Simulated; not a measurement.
# 4-layer 2H-CrTe2 (2H stacking) in a perpendicular field, part 4 of 4

Aim: how the 4-layer 2H-CrTe2 (2H stacking) screens a field along its normal, and what the field does to its bands. A positive field points along +c.

Plane-wave DFT, LDA, built-in PAW (the session's first sound run).

So far. Step 11 (Relaxing in the field, field -0.1 V/Å): The dipole is -0.138 e·Å, and the gap on the mesh 0.378 eV. Step 12 (Response, atoms relaxed): The induced dipole is that of a conductor 24.96 Å thick.

**13. With spin-orbit coupling, k-mesh 12×12×1**

This step: plane-wave DFT, PBE, fully relativistic PAW with spin-orbit coupling.

Heavy atoms split their bands by spin-orbit coupling, so this run uses fully relativistic files and two-component states.

input.yaml

```yaml
crystal:
  lattice:
    - [3.3925485536, 0.0, 0.0]
    - [-1.6962742768, 2.938033231, 0.0]
    - [0.0, 0.0, 41.5783447094]
  atoms:
    - { symbol: Te, position: [0.3333333333, 0.6666666667, 0.2164588336] }
    - { symbol: Cr, position: [0.0, 0.0, 0.2569349718] }
    - { symbol: Te, position: [0.3333333333, 0.6666666667, 0.2975059868] }
    - { symbol: Te, position: [0.0, 0.0, 0.3783817557] }
    - { symbol: Cr, position: [0.3333333333, 0.6666666667, 0.4189341826] }
    - { symbol: Te, position: [0.0, 0.0, 0.4594872018] }
    - { symbol: Te, position: [0.3333333333, 0.6666666667, 0.5405127982] }
    - { symbol: Cr, position: [0.0, 0.0, 0.5810658174] }
    - { symbol: Te, position: [0.3333333333, 0.6666666667, 0.6216182443] }
    - { symbol: Te, position: [0.0, 0.0, 0.7024940132] }
    - { symbol: Cr, position: [0.3333333333, 0.6666666667, 0.7430650282] }
    - { symbol: Te, position: [0.0, 0.0, 0.7835411664] }
kpoints:
  mp_grid: { grid: [12, 12, 1] }
  band_path: { path: [[0, 0, 0], [0.12, 0, 0]], npoints: 24 }
hamiltonian:
  xc: pbe
  pseudopotentials: { kind: paw_fr }
magnetization:
  noncollinear: true
  spin_orbit: true
scf:
  occupations: { method: fermi_dirac, width: 0.02585 }
  convergence: { dr2_threshold: 1.0e-09 }
efield:
  axis: 3
  dipole_correction: true
  ramp_position: 0.97
  ramp_width: 0.06
  amplitude: 0
output:
  write_potential: true
  write_density: true
  volumetric_format: npy
```

Started as:

```
$ dft run input.yaml --threads 4 --pin off --max-ram 12288MiB --backend cpu --events-out ev --progress --plain --runs-dir out
```

Numbers of over 12 decimals in the logs are rounded to 6 here.

The program printed:

```text
[...]
non-collinear run that drives no moment, with spin-orbit: no starting moment large enough to seed its density (crystal.atoms[].spin), no starting occupations that ask for one, no magnetisation constraint and no magnetic field, so the semilocal B_xc is pinned to zero
Crystal: 12 atoms, lattice volume = 414.429 Å³
Basis set: ecut = 420 eV, 8131 PW (Γ)
Bands: 222, of which v1, the nominal top of the filled ones, is band 184 counted from 1 (183 counted from 0)
Symmetry: 6 space group operations + 6 with time reversal
k-points: 19 of 144 (time reversal used)
Projection manifold: j_resolved (fully-relativistic pseudo-atomic orbitals)
[...]
SCF iter   1: F=—  HF=-69379.772928 eV  |F-HF|=—  |Δ(HF+E_count)|=         —  Δρ=1.01e-1  dr2=4.71e1  dr2_m=0.00e0 (ungated)  ethr=3.10e-3  |M|=0.00e0 ∫|m|=0.00e0 μB  |m|>n=0.0e0 m-floor=0.0e0 τ_xc=0.0e0  β_m=0.30  p=0.000 e·Å  D=1.99e-13 V/Å  ΔV_dip=-0.00 eV  dr2_dipole=2.77e-7  V_vac-E_F(+/−)=4.50/4.50 eV  ⟨swp⟩=8.6  Hψ=21137  notcnv=0  defer=100
[...]
spin=Noncollinear: Resta preconditioning applied to the charge; magnetization (m_x, m_y, m_z) channels mix plain (no charge-response kernel on spin).
SCF iter   2: F=—  HF=-69377.141864 eV  |F-HF|=—  |Δ(HF+E_count)|=    2.63e0  Δρ=8.04e-2  dr2=5.31e1  dr2_m=0.00e0 (ungated)  ethr=3.10e-3  |M|=0.00e0 ∫|m|=0.00e0 μB  |m|>n=0.0e0 m-floor=0.0e0 τ_xc=0.0e0  β_m=0.52  p=-0.000 e·Å  D=-2.95e-5 V/Å  ΔV_dip=0.00 eV  dr2_dipole=4.33e-5  V_vac-E_F(+/−)=6.27/6.27 eV  ⟨swp⟩=3.9  Hψ=9550  notcnv=0  defer=452
[...]
spin=Noncollinear: LDOS preconditioning applied to the charge; magnetization (m_x, m_y, m_z) channels mix plain (no charge-response kernel on spin).
SCF iter   3: F=—  HF=-69373.451429 eV  |F-HF|=—  |Δ(HF+E_count)|=    3.69e0  Δρ=1.38e-2  dr2=1.26e0  dr2_m=0.00e0 (ungated)  ethr=3.10e-3  |M|=0.00e0 ∫|m|=0.00e0 μB  |m|>n=0.0e0 m-floor=0.0e0 τ_xc=0.0e0  β_m=0.57  p=-0.000 e·Å  D=-5.43e-5 V/Å  ΔV_dip=0.00 eV  dr2_dipole=1.68e-7  V_vac-E_F(+/−)=4.17/4.17 eV  ⟨swp⟩=3.2  Hψ=6746  notcnv=0  defer=402
[...]
SCF iter  23: F=-69373.317501 eV  HF=-69373.317501 eV  |F-HF|=1.08e-9  |Δ(HF+E_count)|=  4.37e-11  Δρ=2.05e-7  dr2=7.97e-10  dr2_m=0.00e0 (ungated)  ethr=1.00e-12  |M|=0.00e0 ∫|m|=0.00e0 μB  |m|>n=0.0e0 m-floor=0.0e0 τ_xc=0.0e0  p=-0.000 e·Å  D=-1.68e-6 V/Å  ΔV_dip=0.00 eV  dr2_dipole=5.83e-10  V_vac-E_F(+/−)=4.43/4.43 eV  ⟨swp⟩=13.7  Hψ=17220  notcnv=0
SCF 1 converged in 23 iterations: F = -69373.317501 eV  dr2 = 7.97e-10
[...]
SCF converged after 23 iterations
Magnetization: |M| = 0.0000 μB,  M = (+0.0000, +0.0000, +0.0000) μB
Absolute magnetization: 0.0000 μB (∫|m|)
  site 0: m = (+0.0000, +0.0000, +0.0000) μB, |m| = 0.0000 μB  (R = 1.07 Å)
  site 1: m = (+0.0000, +0.0000, +0.0000) μB, |m| = 0.0000 μB  (R = 1.07 Å)
  site 2: m = (+0.0000, +0.0000, +0.0000) μB, |m| = 0.0000 μB  (R = 1.07 Å)
  site 3: m = (+0.0000, +0.0000, +0.0000) μB, |m| = 0.0000 μB  (R = 1.07 Å)
  site 4: m = (+0.0000, +0.0000, +0.0000) μB, |m| = 0.0000 μB  (R = 1.07 Å)
  site 5: m = (+0.0000, +0.0000, +0.0000) μB, |m| = 0.0000 μB  (R = 1.07 Å)
  site 6: m = (+0.0000, +0.0000, +0.0000) μB, |m| = 0.0000 μB  (R = 1.07 Å)
  site 7: m = (+0.0000, +0.0000, +0.0000) μB, |m| = 0.0000 μB  (R = 1.07 Å)
  site 8: m = (+0.0000, +0.0000, +0.0000) μB, |m| = 0.0000 μB  (R = 1.07 Å)
  site 9: m = (+0.0000, +0.0000, +0.0000) μB, |m| = 0.0000 μB  (R = 1.07 Å)
  site 10: m = (+0.0000, +0.0000, +0.0000) μB, |m| = 0.0000 μB  (R = 1.07 Å)
  site 11: m = (+0.0000, +0.0000, +0.0000) μB, |m| = 0.0000 μB  (R = 1.07 Å)
Free energy (F): -69373.317501 eV
[...]
Internal energy: -69373.317497 eV  (E = F + TS)
E sigma→0 (E₀):  -69373.317499 eV
Entropy (-TS):   -0.000004 eV (-0.000 meV/atom)
Fermi energy:    6.864110 eV
Dipole field:    D = 0.000021 V/Å  (p = 0.000048 e·Å, saw-weighted, corrected)
Work function:   Φ+ = 4.4261 eV   Φ− = 4.4270 eV
[...]
--- Band table (eV; the first three rows and the last of 19) ---
  k-point 0: bands = [... 180 lower, 6.5946, 6.5946, 6.6329, 6.6329, 9.4792, 9.4792, 9.4963, 9.4963, ... 34 higher]
  k-point 1: bands = [... 180 lower, 6.5761, 6.5761, 6.5822, 6.5822, 9.1152, 9.1152, 9.1235, 9.1235, ... 34 higher]
  k-point 2: bands = [... 180 lower, 6.3777, 6.3777, 6.4193, 6.4193, 8.2566, 8.2566, 8.2910, 8.2910, ... 34 higher]
  k-point 18: bands = [... 180 lower, 6.5561, 6.5561, 6.5886, 6.5887, 7.1074, 7.1074, 7.1106, 7.1106, ... 34 higher]
```

Wall time 17 min (4 threads of Arm Neoverse V1, shared host); peak memory 7.4 GiB.

This step gave:

```yaml
dipole_along_the_normal: 4.78e-5 e·Å
gap_along_the_path: 2.111 eV
smallest_direct_gap_along_the_path: 2.191 eV
gap_the_smaller_of_path_and_mesh: 0.4745 eV
```

The electronic bands at the labelled points (eV, zero at the Fermi level of the run, which the smearing sets inside the gap):

```csv
point,band 181,band 182,band 183,band 184,band 185,band 186,band 187,band 188
Γ,-0.27,-0.27,-0.23,-0.23,2.62,2.62,2.63,2.63
halfway,-0.28,-0.28,-0.26,-0.26,2.44,2.44,2.44,2.44
end,-0.34,-0.34,-0.31,-0.31,1.88,1.88,1.90,1.90
```

The gap is 0.47 eV. The band edges sampled here don't span that gap, so no ionisation energy or affinity is read off.

**14. With spin-orbit coupling, k-mesh 12×12×1, field 0.2 V/Å**

The same in a field along the normal.

input.yaml, as its differences from that of step 13:

```diff
@@ -35,3 +35,3 @@
   ramp_width: 0.06
-  amplitude: 0
+  amplitude: 0.2
 output:
```

The program printed:

```text
[...]
Crystal: 12 atoms, lattice volume = 414.429 Å³
Basis set: ecut = 420 eV, 8131 PW (Γ)
Bands: 222, of which v1, the nominal top of the filled ones, is band 184 counted from 1 (183 counted from 0)
Symmetry: 6 space group operations + 6 with time reversal
k-points: 19 of 144 (time reversal used)
[...]
k-point 0: bands = [... 180 lower, 6.5745, 6.5745, 6.7015, 6.7015, 9.3841, 9.3841, 9.4716, 9.4716, ... 34 higher]
  k-point 1: bands = [... 180 lower, 6.5647, 6.5713, 6.6747, 6.6803, 8.9964, 9.0309, 9.0663, 9.0816, ... 34 higher]
  k-point 2: bands = [... 180 lower, 6.3829, 6.3905, 6.4883, 6.4961, 8.1231, 8.1460, 8.2608, 8.2627, ... 34 higher]
  k-point 18: bands = [... 180 lower, 6.5297, 6.5542, 6.6423, 6.7171, 6.9604, 6.9849, 7.0564, 7.0808, ... 34 higher]
[key lines of the parts left out:]
SCF converged after 30 iterations
Magnetization: |M| = 0.0000 μB,  M = (+0.0000, +0.0000, +0.0000) μB
Free energy (F): -69373.344906 eV
Fermi energy:    6.847791 eV
Dipole field:    D = 0.119781 V/Å  (p = 0.274331 e·Å, saw-weighted, corrected)
```

Elapsed: 19 min, on 4 threads; peak memory 7.4 GiB.

This step gave:

```
dipole along the normal            : 0.2743 e·Å
gap along the path                 : 1.917 eV
smallest direct gap along the path : 1.981 eV
gap, the smaller of path and mesh  : 0.2433 eV
```

The dipole is 0.274 e·Å, and the gap 0.243 eV.

**15. A changed input: hamiltonian.dispersion = "d4"**

This step: plane-wave DFT, LDA, built-in PAW, but for the change named below.

A run with a changed input: it repeats the earlier run at 0.1 V/Å with hamiltonian.dispersion to d4.

input.yaml, as its differences from that of step 14:

```diff
@@ -19,13 +19,12 @@
 kpoints:
-  mp_grid: { grid: [12, 12, 1] }
-  band_path: { path: [[0, 0, 0], [0.12, 0, 0]], npoints: 24 }
+  mp_grid: { grid: [18, 18, 1] }
+  band_path:
+    path: [[0, 0, 0], [0.5, 0, 0], [0.33333333, 0.33333333, 0], [0, 0, 0]]
+    npoints: 16
 hamiltonian:
-  xc: pbe
-  pseudopotentials: { kind: paw_fr }
-magnetization:
-  noncollinear: true
-  spin_orbit: true
+  xc: lda
+  dispersion: d4
 scf:
   occupations: { method: fermi_dirac, width: 0.02585 }
-  convergence: { dr2_threshold: 1.0e-09 }
+  convergence: { dr2_threshold: 1.0e-10 }
 efield:
@@ -35,3 +34,3 @@
   ramp_width: 0.06
-  amplitude: 0.2
+  amplitude: 0.1
 output:
```

The program printed:

```text
Warning: the engine holds no damping parameters fitted to this dispersion correction and functional, so the run takes those fitted to pbe (hamiltonian.dispersion, under Limitations)
[...]
Crystal: 12 atoms, lattice volume = 414.429 Å³
Basis set: ecut = 420 eV, 8131 PW (Γ)
Bands: 111, of which v1, the nominal top of the filled ones, is band 92 counted from 1 (91 counted from 0)
Symmetry: 6 space group operations
k-points: 37 of 324 (time reversal used)
[...]
SCF iter   1: F=—  HF=-67924.866705 eV  |F-HF|=—  |Δ(HF+E_count)|=         —  Δρ=1.05e-1  dr2=4.93e1  ethr=3.10e-3  p=0.145 e·Å  D=6.34e-2 V/Å  ΔV_dip=-2.64 eV  dr2_dipole=3.31e-3  V_vac-E_F(+/−)=5.40/4.20 eV  ⟨swp⟩=9.0  Hψ=17452  notcnv=0  defer=1
[...]
SCF iter  31: F=-67917.678453 eV  HF=-67917.678453 eV  |F-HF|=3.06e-10  |Δ(HF+E_count)|=  3.06e-10  Δρ=8.13e-8  dr2=7.08e-11  ethr=1.00e-12  p=0.137 e·Å  D=5.98e-2 V/Å  ΔV_dip=-2.49 eV  dr2_dipole=2.53e-11  V_vac-E_F(+/−)=5.38/4.02 eV  ⟨swp⟩=11.5  Hψ=14762  notcnv=0
SCF 1 converged in 31 iterations: F = -67917.678453 eV  dr2 = 7.08e-11
[...]
SCF converged after 31 iterations
Free energy (F): -67917.678453 eV
[...]
Internal energy: -67917.678437 eV  (E = F + TS)
E sigma→0 (E₀):  -67917.678445 eV
Entropy (-TS):   -0.000016 eV (-0.001 meV/atom)
Fermi energy:    6.528749 eV
Dipole field:    D = 0.059825 V/Å  (p = 0.137016 e·Å, saw-weighted, corrected)
Work function:   not extracted (applied field tilts the vacuum); planar V_es + V_field profile in the machine report
[...]
--- Band table (eV; the first three rows and the last of 37) ---
  k-point 0: bands = [... 88 lower, 5.6679, 6.1778, 6.2608, 6.3318, 9.4734, 9.4734, 9.5223, 9.5223, ... 15 higher]
  k-point 1: bands = [... 88 lower, 5.7141, 6.2071, 6.2581, 6.3212, 9.1783, 9.2276, 9.2778, 9.2792, ... 15 higher]
  k-point 2: bands = [... 88 lower, 5.7554, 6.1702, 6.2294, 6.2947, 8.5530, 8.6086, 8.6302, 8.6774, ... 15 higher]
  k-point 36: bands = [... 88 lower, 6.0542, 6.1217, 6.1826, 6.2670, 6.7036, 6.7499, 6.7999, 6.8538, ... 15 higher]
```

It took 3.4 min on 4 threads; peak memory 2.3 GiB; 14 min of CPU time.

Numbers from this step:

```
dipole along the normal            : 0.1370 e·Å
gap along the path                 : 0.3718 eV
smallest direct gap along the path : 0.4366 eV
gap, the smaller of path and mesh  : 0.3718 eV
```

Electronic bands along the path, in eV, zero at the Fermi level of the run, which the smearing sets inside the gap:

```csv
point,band 89,band 90,band 91,band 92,band 93,band 94,band 95,band 96
Γ,-0.86,-0.35,-0.27,-0.20,2.94,2.94,2.99,2.99
halfway,-0.97,-0.91,-0.86,-0.80,0.71,0.82,0.91,1.00
M,-0.84,-0.75,-0.67,-0.58,0.42,0.47,0.52,0.56
halfway,-0.66,-0.58,-0.51,-0.43,0.36,0.41,0.46,0.52
K,-0.47,-0.41,-0.35,-0.26,0.17,0.22,0.27,0.33
halfway,-0.82,-0.77,-0.72,-0.66,0.48,0.60,0.73,0.86
Γ,-0.86,-0.35,-0.27,-0.20,2.94,2.94,2.99,2.99
```

```csv
quantity,this run,earlier run,difference
dipole along the normal (e·Å),0.1370,0.1370,0
gap along the path (eV),0.3718,0.3718,0
smallest direct gap along the path (eV),0.4366,0.4366,0
```

Nothing in the table moves by 0.01 in its unit (for the dipole 0.5 % and 5e-5 e·Å).

**16. Varying the input**

Another changed input: it repeats the earlier run at 0.1 V/Å with basis.ecutwfc to 350 eV and hamiltonian.xc from lda to revpbe.

input.yaml, as its differences from that of step 15:

```diff
@@ -24,4 +24,3 @@
 hamiltonian:
-  xc: lda
-  dispersion: d4
+  xc: revpbe
 scf:
@@ -39 +38,3 @@
   volumetric_format: npy
+basis:
+  ecutwfc: "350 eV"
```

The program printed:

```text
Warning: basis.ecutwfc = 350 eV is below the records' recommended 420 eV, and the density's cutoff is lower with it unless basis.ecutrho_ratio is high enough to keep the records' density cutoff: compare with a run at a higher cutoff
[...]
Crystal: 12 atoms, lattice volume = 414.429 Å³
Basis set: ecut = 350 eV, 6127 PW (Γ)
Bands: 111, of which v1, the nominal top of the filled ones, is band 92 counted from 1 (91 counted from 0)
Symmetry: 6 space group operations
k-points: 37 of 324 (time reversal used)
[...]
SCF iter   1: F=—  HF=-69420.466993 eV  |F-HF|=—  |Δ(HF+E_count)|=         —  Δρ=1.01e-1  dr2=4.68e1  ethr=3.10e-3  p=0.145 e·Å  D=6.34e-2 V/Å  ΔV_dip=-2.64 eV  dr2_dipole=3.16e-3  V_vac-E_F(+/−)=4.98/3.78 eV  ⟨swp⟩=8.8  Hψ=17051  notcnv=0
[...]
SCF iter  29: F=-69414.113714 eV  HF=-69414.113714 eV  |F-HF|=2.76e-10  |Δ(HF+E_count)|=  8.73e-11  Δρ=6.90e-8  dr2=5.36e-11  ethr=1.00e-12  p=0.137 e·Å  D=5.97e-2 V/Å  ΔV_dip=-2.48 eV  dr2_dipole=1.90e-11  V_vac-E_F(+/−)=4.99/3.63 eV  ⟨swp⟩=11.3  Hψ=10544  notcnv=0
SCF 1 converged in 29 iterations: F = -69414.113714 eV  dr2 = 5.36e-11
[...]
SCF converged after 29 iterations
Free energy (F): -69414.113714 eV
[...]
Internal energy: -69414.113704 eV  (E = F + TS)
E sigma→0 (E₀):  -69414.113709 eV
Entropy (-TS):   -0.000010 eV (-0.001 meV/atom)
Fermi energy:    6.940621 eV
Dipole field:    D = 0.059717 V/Å  (p = 0.136768 e·Å, saw-weighted, corrected)
Work function:   not extracted (applied field tilts the vacuum); planar V_es + V_field profile in the machine report
[...]
--- Band table (eV; the first three rows and the last of 37) ---
  k-point 0: bands = [... 88 lower, 6.0755, 6.5663, 6.6597, 6.7350, 9.8998, 9.8998, 9.9506, 9.9506, ... 15 higher]
  k-point 1: bands = [... 88 lower, 6.1191, 6.5956, 6.6551, 6.7223, 9.6041, 9.6551, 9.7068, 9.7079, ... 15 higher]
  k-point 2: bands = [... 88 lower, 6.1577, 6.5669, 6.6226, 6.6825, 8.9791, 9.0373, 9.0589, 9.1056, ... 15 higher]
  k-point 36: bands = [... 88 lower, 6.4734, 6.5414, 6.6027, 6.6881, 7.1298, 7.1777, 7.2294, 7.2848, ... 15 higher]
```

Wall time 2.7 min (4 threads); peak memory 1.8 GiB; 11 min of CPU time.

```csv
quantity,this run,earlier run,difference
dipole along the normal (e·Å),0.1368,0.1370,-2.5e-4
gap along the path (eV),0.3948,0.3718,0.023
smallest direct gap along the path (eV),0.4417,0.4366,0.0050
```

What moves beyond 0.01 in its unit (for the dipole 0.5 % and 5e-5 e·Å): gap along the path (+0.0229 eV).

The change shows in the results, which are not taken further.

**17. Summary of results**

| Property | Result |
| --- | --- |
| gap without field | 0.472 eV |
| ionisation energy, upper face | 4.96 eV |
| electron affinity, upper face | 4.49 eV |
| equivalent conductor thickness, atoms held | 24.9 Å |
| equivalent conductor thickness, atoms relaxed | 25.0 Å |

In words: The induced dipole equals that of a perfect conductor 24.87 Å thick, while the outer atoms lie 23.58 Å apart; an out-of-plane ε follows only once a thickness t is chosen, by 1 − 1/ε = 24.87 Å / t. The gap goes from 0.47 eV to 0.13 eV at 0.35 V/Å. Letting the atoms follow the field adds 0.09 Å to the equivalent conductor thickness: the ionic part of the response. With the field reversed the gap is 0.25 eV at -0.2 V/Å. Semilocal functionals give gaps that are too small, and excitons are not included. The main runs have no spin polarisation; a magnetic state could lie lower and would change these results. The field series itself is without spin-orbit coupling.

[Logs are printed without paths, hosts, clocks, repeated set-up lines and the standing remarks that a program may print on its own settings, such as how far it seeks lower states.]

[Hosts, paths, dates, database ids (printed as entryN), source tags and the programs' standing remarks are cut or masked in the printed files.]

[Maps of the electrostatic potential energy from the program leave out the sawtooth potential of an applied field or a dipole correction, so their vacuum need not be flat; planar profiles and work functions include it.]
